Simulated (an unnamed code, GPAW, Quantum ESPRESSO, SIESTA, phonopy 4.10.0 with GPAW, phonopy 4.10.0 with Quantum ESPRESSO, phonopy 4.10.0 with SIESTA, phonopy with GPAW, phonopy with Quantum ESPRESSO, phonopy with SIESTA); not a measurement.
# MoS3 (Pm-3m): modes at Γ in several programs

Wanted: relaxed cell and Γ modes of MoS3 (Pm-3m), from more than one program.

Calculated with Quantum ESPRESSO 7.5; DFT LDA, scalar-relativistic, plane waves, JTH PAW pseudopotentials (first level).

Most raw output is cut from this account.

The structure was built from a prototype and need not be the compound's stable phase.

### Step 1. The starting structure

The structure is cubic, space group Pm-3m (No. 221). The conventional cell has a = 4.158 Å, b = 4.158 Å, c = 4.158 Å, α = 90.00°, β = 90.00°, γ = 90.00°. Nearest to Mo lie 6 S at 2.08 Å. S has 2 Mo at 2.08 Å nearest. Farther neighbours and most contacts between anions are not listed.

### Step 2. A first look

A cheap run with smearing and empty bands tells whether the crystal has a gap, which sets the smearing width and the k meshes later on.

This step: DFT LDA, scalar-relativistic, plane waves, PAW; PAW set soft_1 (unnamed code).

The input, input.yaml:

```yaml
crystal:
  lattice:
    - [4.15815, 0.0, 0.0]
    - [0.0, 4.15815, 0.0]
    - [0.0, 0.0, 4.15815]
  atoms:
    - { symbol: Mo, position: [0.0, 0.0, 0.0] }
    - { symbol: S, position: [0.0, 0.0, 0.5] }
    - { symbol: S, position: [0.0, 0.5, 0.0] }
    - { symbol: S, position: [0.5, 0.0, 0.0] }
kpoints:
  mp_grid: { grid: [4, 4, 4] }
hamiltonian:
  xc: lda
  pseudopotentials: { kind: paw, paw: { folder: soft_1 }, xc_functional: pbe }
scf:
  occupations: { method: gaussian, width: 0.1 }
output:
  forces: true
  stress: true
  eigenvalues: true
```

The run is started by

```sh
$ dft run input.yaml --threads 4 --pin off --max-ram 9216MiB --backend cpu --events-out ev --progress --plain --runs-dir out
```

Elapsed: 0.47 s, on 4 threads of Arm Neoverse V1, shared host; peak memory 0.29 GiB.

Numbers from this step:

| Item | Value |
| --- | --- |
| pressure | 58.04 GPa |
| volume per atom | 17.97 Å³ |
| gap on the k-mesh | 0 eV |

No gap opens on this mesh, so smearing is kept; the start stands at 58 GPa.

### Step 3. The level's own cell, Quantum ESPRESSO LDA

A level has its own equilibrium cell, which is sought here; levels that aren't relaxed below take the first one's cell. Plane waves with JTH PAW potentials: the basis doesn't move with the atoms and converges with the cutoff.

This step: DFT LDA, scalar-relativistic, plane waves, JTH PAW pseudopotentials (Quantum ESPRESSO 7.5).

The input, relax.py:

```python
import os
import numpy as np
from ase.io import read, write
from ase.calculators.espresso import Espresso, EspressoProfile
from ase.constraints import FixSymmetry
from ase.optimize import BFGS
from ase.filters import FrechetCellFilter

def calculator(label):
    return Espresso(profile=EspressoProfile(command='mpirun -n 4 pw.x -nk 4', pseudo_dir=os.path.abspath('pseudo')), directory=label,
                    pseudopotentials={'Mo': 'Mo.upf', 'S': 'S.upf'}, kpts=(10, 10, 10),
                    input_data=dict(ecutwfc=54.0, ecutrho=270.0, occupations='smearing', smearing='fd', degauss=0.00735, conv_thr=1e-10,
                                    mixing_beta=0.7, electron_maxstep=200, tprnfor=True, tstress=True))

atoms = read('POSCAR')
atoms.set_constraint(FixSymmetry(atoms, symprec=1e-3))
atoms.calc = calculator('relax')
opt = BFGS(FrechetCellFilter(atoms), trajectory='relax.traj')
if not opt.run(fmax=0.002, steps=80):
    raise RuntimeError('relaxation not converged')
print('cell', atoms.cell.cellpar().round(4), 'volume per atom', round(atoms.get_volume() / len(atoms), 4))
```

The input, POSCAR:

```
Mo S 
 1.0000000000000000
     4.1581500000000000    0.0000000000000000    0.0000000000000000
     0.0000000000000000    4.1581500000000000    0.0000000000000000
     0.0000000000000000    0.0000000000000000    4.1581500000000000
 Mo  S  
   1   3
Direct
  0.0000000000000000  0.0000000000000000  0.0000000000000000
  0.0000000000000000  0.0000000000000000  0.5000000000000000
  0.0000000000000000  0.5000000000000000  0.0000000000000000
  0.5000000000000000  0.0000000000000000  0.0000000000000000
```

The run is started by

```sh
$ python relax.py
```

The steps of the relaxation:

```
step  energy less that of the first step (eV)  volume (Å³)
   1                                   0.0000        71.90
   2                                  -1.5226        77.02
   3                                  -3.3054        89.49
   4                                  -3.5367        95.73
   5                                  -3.5481        97.40
   6                                  -3.5482        97.57
```

```
conventional cell, symmetrised  before  after   change
                         a (Å)   4.158  4.604  +10.7 %
                         b (Å)   4.158  4.604  +10.7 %
                         c (Å)   4.158  4.604  +10.7 %
              volume (Å³/atom)   17.97  24.39  +35.7 %
```

The relaxed structure:

```
Mo S
1.0
     4.60374    0.00000    0.00000
     0.00000    4.60374    0.00000
     0.00000    0.00000    4.60374
Mo S
1 3
Direct
  0.00000 0.00000 0.00000
  0.00000 0.00000 0.50000
  0.00000 0.50000 0.00000
  0.50000 0.00000 0.00000
```

Numbers from this step:

```
volume per atom : 24.39 Å³
```

The cutoff is raised for this step, since the stress converges more slowly than the forces and a low one would shrink the cell.

### Step 4. Forces on displaced atoms, Quantum ESPRESSO LDA (own cell)

At the zone centre all cells move alike, so single atoms of the unit cell are moved, by 0.02 Å along the few directions that symmetry leaves unlike.

The input, forces.py:

```python
import os
import numpy as np
from ase.io import read, write
from ase.calculators.espresso import Espresso, EspressoProfile
from glob import glob

def calculator(label):
    return Espresso(profile=EspressoProfile(command='mpirun -n 4 pw.x -nk 4', pseudo_dir=os.path.abspath('pseudo')), directory=label,
                    pseudopotentials={'Mo': 'Mo.upf', 'S': 'S.upf'}, kpts=(10, 10, 10),
                    input_data=dict(ecutwfc=40.0, ecutrho=200.0, occupations='smearing', smearing='fd', degauss=0.00735, conv_thr=1e-10,
                                    mixing_beta=0.7, electron_maxstep=200, tprnfor=True, tstress=False))

forces = []
for name in sorted(glob('POSCAR-*')):
    atoms = read(name, format='vasp')
    atoms.calc = calculator(name.replace('POSCAR', 'disp'))
    forces.append(atoms.get_forces())
    print(name, 'energy', round(atoms.get_potential_energy(), 6), 'eV  largest force', round(float(abs(forces[-1]).max()), 5), 'eV/A', flush=True)
np.save('forces.npy', np.array(forces))
```

The input, POSCAR:

```
Mo S 
 1.0000000000000000
     4.6037419999999969    0.0000000000000000    0.0000000000000000
     0.0000000000000000    4.6037419999999969    0.0000000000000000
     0.0000000000000000    0.0000000000000000    4.6037419999999969
 Mo  S  
   1   3
Direct
  0.0000000000000000  0.0000000000000000  0.0000000000000000
  0.0000000000000000  0.0000000000000000  0.5000000000000000
  0.0000000000000000  0.5000000000000000  0.0000000000000000
  0.5000000000000000  0.0000000000000000  0.0000000000000000
```

The input, displace.py:

```python
import phonopy
from phonopy.interface.calculator import read_crystal_structure, write_supercells_with_displacements

cell, info = read_crystal_structure('POSCAR', interface_mode='vasp')
ph = phonopy.Phonopy(cell, supercell_matrix=[1, 1, 1], primitive_matrix='P')
ph.generate_displacements(distance=0.02)
write_supercells_with_displacements('vasp', ph.supercell, ph.supercells_with_displacements)
ph.save('phonopy_disp.yaml')
print(len(ph.supercells_with_displacements), 'displaced supercells of', len(ph.supercell), 'atoms')
```

The run is started by

```sh
$ python displace.py
$ python forces.py
```

The largest force components lie between 0.13 and 0.20 eV/Å. The forces are taken at 40 Ry, well under the cutoff of the relaxation, so they carry a larger basis error.

### Step 5. From forces to phonons, Quantum ESPRESSO LDA (own cell)

Forces over shifts give the constants, symmetry fills in the rest, and the drift of the forces is removed so that the acoustic modes vanish at Γ.

The input, phonons.py:

```python
import numpy as np
import phonopy

ph = phonopy.load('phonopy_disp.yaml', produce_fc=False, is_nac=False)
f = np.load('forces.npy')
ph.forces = f - f.mean(axis=1, keepdims=True)
ph.produce_force_constants()
ph.symmetrize_force_constants()
ph.run_qpoints([[0, 0, 0]])
print('THz', np.round(ph.qpoints.frequencies[0], 3))
ph.set_irreps([0, 0, 0], degeneracy_tolerance=0.05)
ph.show_irreps()
```

The run is started by

```sh
$ python phonons.py
```

Worked out from the results:

* highest optical zone-centre mode (no LO-TO term): 385.2 cm⁻¹
* lowest optical zone-centre mode: 47.43 cm⁻¹

No LO-TO term; unit eigenvectors of the mass-weighted matrix. The modes at Γ (shares of kinetic energy by element, %):

```
mode  frequency (cm⁻¹)  symmetry  Mo %  S %
   1               0.0       T1u    50   50
   2               0.0       T1u    50   50
   3               0.0       T1u    50   50
   4              47.4       T1u    44   56
   5              47.4       T1u    44   56
   6              47.4       T1u    44   56
   7             103.7       T2u     0  100
   8             103.7       T2u     0  100
   9             103.7       T2u     0  100
  10             385.2       T1u     6   94
  11             385.2       T1u     6   94
  12             385.2       T1u     6   94
```

Displacements in mode 4 (47.4 cm⁻¹), the largest set to 1:
```
Mo1  0.37  0.73  0.09
S2  -0.50 -1.00 -0.03
S3  -0.50 -0.20 -0.13
S4  -0.10 -1.00 -0.13
```

Displacements in mode 7 (103.7 cm⁻¹), the largest set to 1:
```
Mo1  0.00  0.00  0.00
S2   0.36 -1.00  0.00
S3  -0.36  0.00  0.23
S4   0.00  1.00 -0.23
```

The lowest optical mode at Γ lies at 47 cm⁻¹.

### Step 6. Forces on displaced atoms, GPAW LDA

Plane waves don't move with the atoms and converge with the cutoff; the PAW setups add fixed atomic parts.

This step: DFT LDA, scalar-relativistic, plane waves, GPAW PAW setups (GPAW 26.7.0).

The input, forces.py:

```python
import os
import numpy as np
from ase.io import read, write
from gpaw import GPAW, PW, FermiDirac
from glob import glob
from ase.parallel import parprint, world

def calculator(label):
    return GPAW(mode=PW(600), xc='LDA', kpts={'size': (10, 10, 10), 'gamma': True}, occupations=FermiDirac(0.1),
                convergence={'forces': 1e-4, 'density': 1e-7}, maxiter=200, txt=label + '.txt')

forces = []
for name in sorted(glob('POSCAR-*')):
    atoms = read(name, format='vasp')
    atoms.calc = calculator(name.replace('POSCAR', 'disp'))
    forces.append(atoms.get_forces())
    parprint(name, 'energy', round(atoms.get_potential_energy(), 6), 'eV  largest force', round(float(abs(forces[-1]).max()), 5), 'eV/A', flush=True)
if world.rank == 0:
    np.save('forces.npy', np.array(forces))
```

POSCAR is that of step 4.

displace.py is that of step 4.

The run is started by

```sh
$ python displace.py
$ mpirun -n 4 gpaw python forces.py
```

Numbers from this step:

```yaml
net_force_left_over_by_displaced_cell: 1.00e-5, 1.00e-5 eV/Å
```

The largest force components lie between 0.12 and 0.20 eV/Å.

### Step 7. Force constants by phonopy, GPAW LDA

phonons.py is that of step 5.

The run is started by

```sh
$ python phonons.py
```

Worked out from the results:

```yaml
highest_optical_zone_centre_mode_no_lo_to_term: 378.2 cm⁻¹
lowest_optical_zone_centre_mode: 32.4 cm⁻¹
```

No LO-TO term; unit eigenvectors of the mass-weighted matrix. Modes at Γ, with each element's share of the kinetic energy:

```
mode  frequency (cm⁻¹)  symmetry  Mo %  S %
   1               0.0       T1u    50   50
   2               0.0       T1u    50   50
   3               0.0       T1u    50   50
   4              32.4       T1u    45   55
   5              32.4       T1u    45   55
   6              32.4       T1u    45   55
   7             105.4       T2u     0  100
   8             105.4       T2u     0  100
   9             105.4       T2u     0  100
  10             378.2       T1u     5   95
  11             378.2       T1u     5   95
  12             378.2       T1u     5   95
```

The highest optical mode goes from 385 cm⁻¹ in the first level to 378 cm⁻¹ in the same cell.

### Step 8. Side by side: Quantum ESPRESSO LDA JTH PAW 40 (own cell) and GPAW LDA 600

Both runs label their modes, so like is set beside like.

Worked out from the results:

| Quantity | Value |
| --- | --- |
| root-mean-square difference | 9.62 cm⁻¹ |
| largest difference | 15.03 cm⁻¹ |

Optical modes, paired by symmetry label. Frequencies side by side, by row:

```
q (reciprocal lattice)  mode  Quantum ESPRESSO LDA JTH PAW 40 (own cell) (cm⁻¹)  GPAW LDA 600 (cm⁻¹)
                 0 0 0     4                                              47.43                 32.4
                 0 0 0     5                                              47.43                 32.4
                 0 0 0     6                                              47.43                 32.4
                 0 0 0     7                                              103.7                105.4
                 0 0 0     8                                              103.7                105.4
                 0 0 0     9                                              103.7                105.4
                 0 0 0    10                                              385.2                378.2
                 0 0 0    11                                              385.2                378.2
                 0 0 0    12                                              385.2                378.2
```

The largest difference on the solved modes is 15.0 cm⁻¹, 3.9 % of the first level's highest frequency, on a mode that goes from 47 to 32 cm⁻¹.

### Step 9. Displaced cells, SIESTA LDA TZP

Strictly confined atomic orbitals (TZP) keep the basis small; forces then carry an error of the basis and a ripple from the real-space grid.

This step: DFT LDA, numerical atomic orbitals (TZP), PseudoDojo norm-conserving pseudopotentials converted to PSML (SIESTA 5.4.2).

The input, forces.py:

```python
import os
import numpy as np
from ase.io import read, write
from ase.units import Rydberg
from ase.calculators.siesta import Siesta
from ase.calculators.siesta.parameters import Species
from glob import glob

def calculator(label):
    return Siesta(label='siesta', directory=label, command='mpirun -n 4 siesta < PREFIX.fdf > PREFIX.out', xc='PW92', basis_set='TZP',
                  energy_shift=0.005 * Rydberg, mesh_cutoff=800 * Rydberg, spin='non-polarized', pseudo_path=os.path.abspath('pseudo'), symlink_pseudos=True,
                  species=[Species(symbol=e, basis_set='TZP', pseudopotential=e + '.psml') for e in ['Mo', 'S']],
                  fdf_arguments={'kgrid.MonkhorstPack': ['10 0 0 0.0', '0 10 0 0.0', '0 0 10 0.0'], 'SCF.DM.Tolerance': 1e-6, 'MaxSCFIterations': 200, 'SCF.MustConverge': True,
                                 'ElectronicTemperature': '0.1 eV', 'SCF.Mixer.Weight': 0.2, 'SCF.Mixer.History': 8, 'Diag.ParallelOverK': True,
                                 'Grid.CellSampling': ['0.5 0.5 0.0', '0.5 0.0 0.5', '0.0 0.5 0.5']})

forces = []
for name in sorted(glob('POSCAR-*')):
    atoms = read(name, format='vasp')
    atoms.calc = calculator(name.replace('POSCAR', 'disp'))
    forces.append(atoms.get_forces())
    print(name, 'energy', round(atoms.get_potential_energy(), 6), 'eV  largest force', round(float(abs(forces[-1]).max()), 5), 'eV/A', flush=True)
np.save('forces.npy', np.array(forces))
```

POSCAR is that of step 6.

displace.py is that of step 6.

The run is started by

```sh
$ python displace.py
$ python forces.py
```

Worked out from the results:

```yaml
net_force_left_over_by_displaced_cell: 5.90e-4, 7.00e-5 eV/Å
```

The largest force components lie between 0.15 and 0.23 eV/Å.

### Step 10. Force constants by phonopy, SIESTA LDA TZP

phonons.py is that of step 7.

The run is started by

```sh
$ python phonons.py
```

Worked out from the results:

```
highest optical zone-centre mode (no LO-TO term) : 406.5 cm⁻¹
lowest optical zone-centre mode                  : -62.85 cm⁻¹
```

No LO-TO term; unit eigenvectors of the mass-weighted matrix. Modes at Γ, with each element's share of the kinetic energy (negative means imaginary):

```
mode  frequency (cm⁻¹)  symmetry  Mo %  S %
   1             -62.9       T1u    44   56
   2             -62.9       T1u    44   56
   3             -62.9       T1u    44   56
   4               0.0       T1u    50   50
   5               0.0       T1u    50   50
   6               0.0       T1u    50   50
   7              88.2       T2u     0  100
   8              88.2       T2u     0  100
   9              88.2       T2u     0  100
  10             406.5       T1u     6   94
  11             406.5       T1u     6   94
  12             406.5       T1u     6   94
```

Displacements in mode 1 (-62.9 cm⁻¹), the largest set to 1:
```
Mo1  0.13  0.73  0.18
S2  -0.18 -1.00 -0.04
S3  -0.18 -0.17 -0.24
S4  -0.03 -1.00 -0.24
```

Displacements in mode 10 (406.5 cm⁻¹), the largest set to 1:
```
Mo1  0.00 -0.16  0.00
S2   0.00 -0.26 -0.03
S3   0.00  1.00  0.01
S4   0.00 -0.26  0.01
```

The highest optical mode goes from 385 cm⁻¹ in the first level to 406 cm⁻¹ in the same cell. An imaginary mode of 63i cm⁻¹ appears.

### Step 11. The two compared: Quantum ESPRESSO LDA JTH PAW 40 (own cell) and SIESTA LDA TZP

Worked out from the results:

- root-mean-square difference: 65.46 cm⁻¹
- largest difference: 110.3 cm⁻¹

Optical modes, paired by symmetry label. Frequencies side by side, by row:

```
q (reciprocal lattice)  mode  Quantum ESPRESSO LDA JTH PAW 40 (own cell) (cm⁻¹)  SIESTA LDA TZP (cm⁻¹)
                 0 0 0     4                                              47.43                 -62.85
                 0 0 0     5                                              47.43                 -62.85
                 0 0 0     6                                              47.43                 -62.85
                 0 0 0     7                                              103.7                  88.21
                 0 0 0     8                                              103.7                  88.21
                 0 0 0     9                                              103.7                  88.21
                 0 0 0    10                                              385.2                  406.5
                 0 0 0    11                                              385.2                  406.5
                 0 0 0    12                                              385.2                  406.5
```

The largest difference on the solved modes is 110.3 cm⁻¹, 29 % of the first level's highest frequency, on a mode that goes from 47 to 63i cm⁻¹.

### Step 12. The ladder

Results are set side by side.

Optical modes at the zone centre, no LO-TO term. Levels:

```
                                     level  volume (Å³/atom)  highest (cm⁻¹)  median (cm⁻¹)  lowest optical (cm⁻¹)  imaginary modes
Quantum ESPRESSO LDA JTH PAW 40 (own cell)             24.39           385.2          103.7                   47.4                0
                              GPAW LDA 600             24.39           378.2          105.4                   32.4                0
                            SIESTA LDA TZP             24.39           406.5           88.2                  -62.9                3
```

The highest mode spans 378.2 to 406.5 cm⁻¹ over the rows.

### Step 13. Results

```yaml
space_group_after_relaxation: Pm-3m
highest_and_lowest_optical_mode_quantum_espresso_lda_jth_paw_40_own_cell: 385 and 47 cm⁻¹
highest_and_lowest_optical_mode_gpaw_lda_600: 378 and 32 cm⁻¹
highest_and_lowest_optical_mode_siesta_lda_tzp: 406 and -63 cm⁻¹
highest_optical_zone_centre_mode_no_lo_to_term_first_level: 385.2 cm⁻¹
```

In words: With Quantum ESPRESSO LDA the optical modes of MoS3 at the zone centre run from 47 to 385 cm⁻¹, so it is stable at Γ. In the first level's cell, GPAW LDA 600 misses Quantum ESPRESSO LDA JTH PAW 40 by 2.5 %, and SIESTA LDA TZP, the farthest, misses it by 17 % of its highest frequency (root mean square). GPAW LDA 600 and SIESTA LDA TZP stand 15 % apart by the same measure. Imaginary modes count as negative numbers here; near zero a small change of the force constants moves a frequency far, so these shares overstate differences in soft modes and another measure could rank the levels otherwise. Only SIESTA LDA TZP has imaginary modes at the zone centre. These are harmonic frequencies at zero temperature: anharmonic shifts and linewidths and thermal expansion are left out. In a metal the frequencies hang on the k mesh and the smearing, most of all near Kohn anomalies. The unnamed code's run uses PAW files made for PBE under another functional. The structure is a hypothetical one, built on a prototype. The electrons are smeared by 0.1 eV in the forces, which acts like an electron temperature; in a metal or semimetal, modes can move by several per cent with it and with the k mesh.

[Host names and launcher messages were left out of these logs when they were recorded.]

[Logs are printed without paths, hosts, clocks, repeated set-up lines and the standing remarks that a program may print on its own settings, such as how far it seeks lower states.]

[Hosts, paths, dates, database ids (printed as entryN), source tags and the programs' standing remarks are cut or masked in the printed files.]
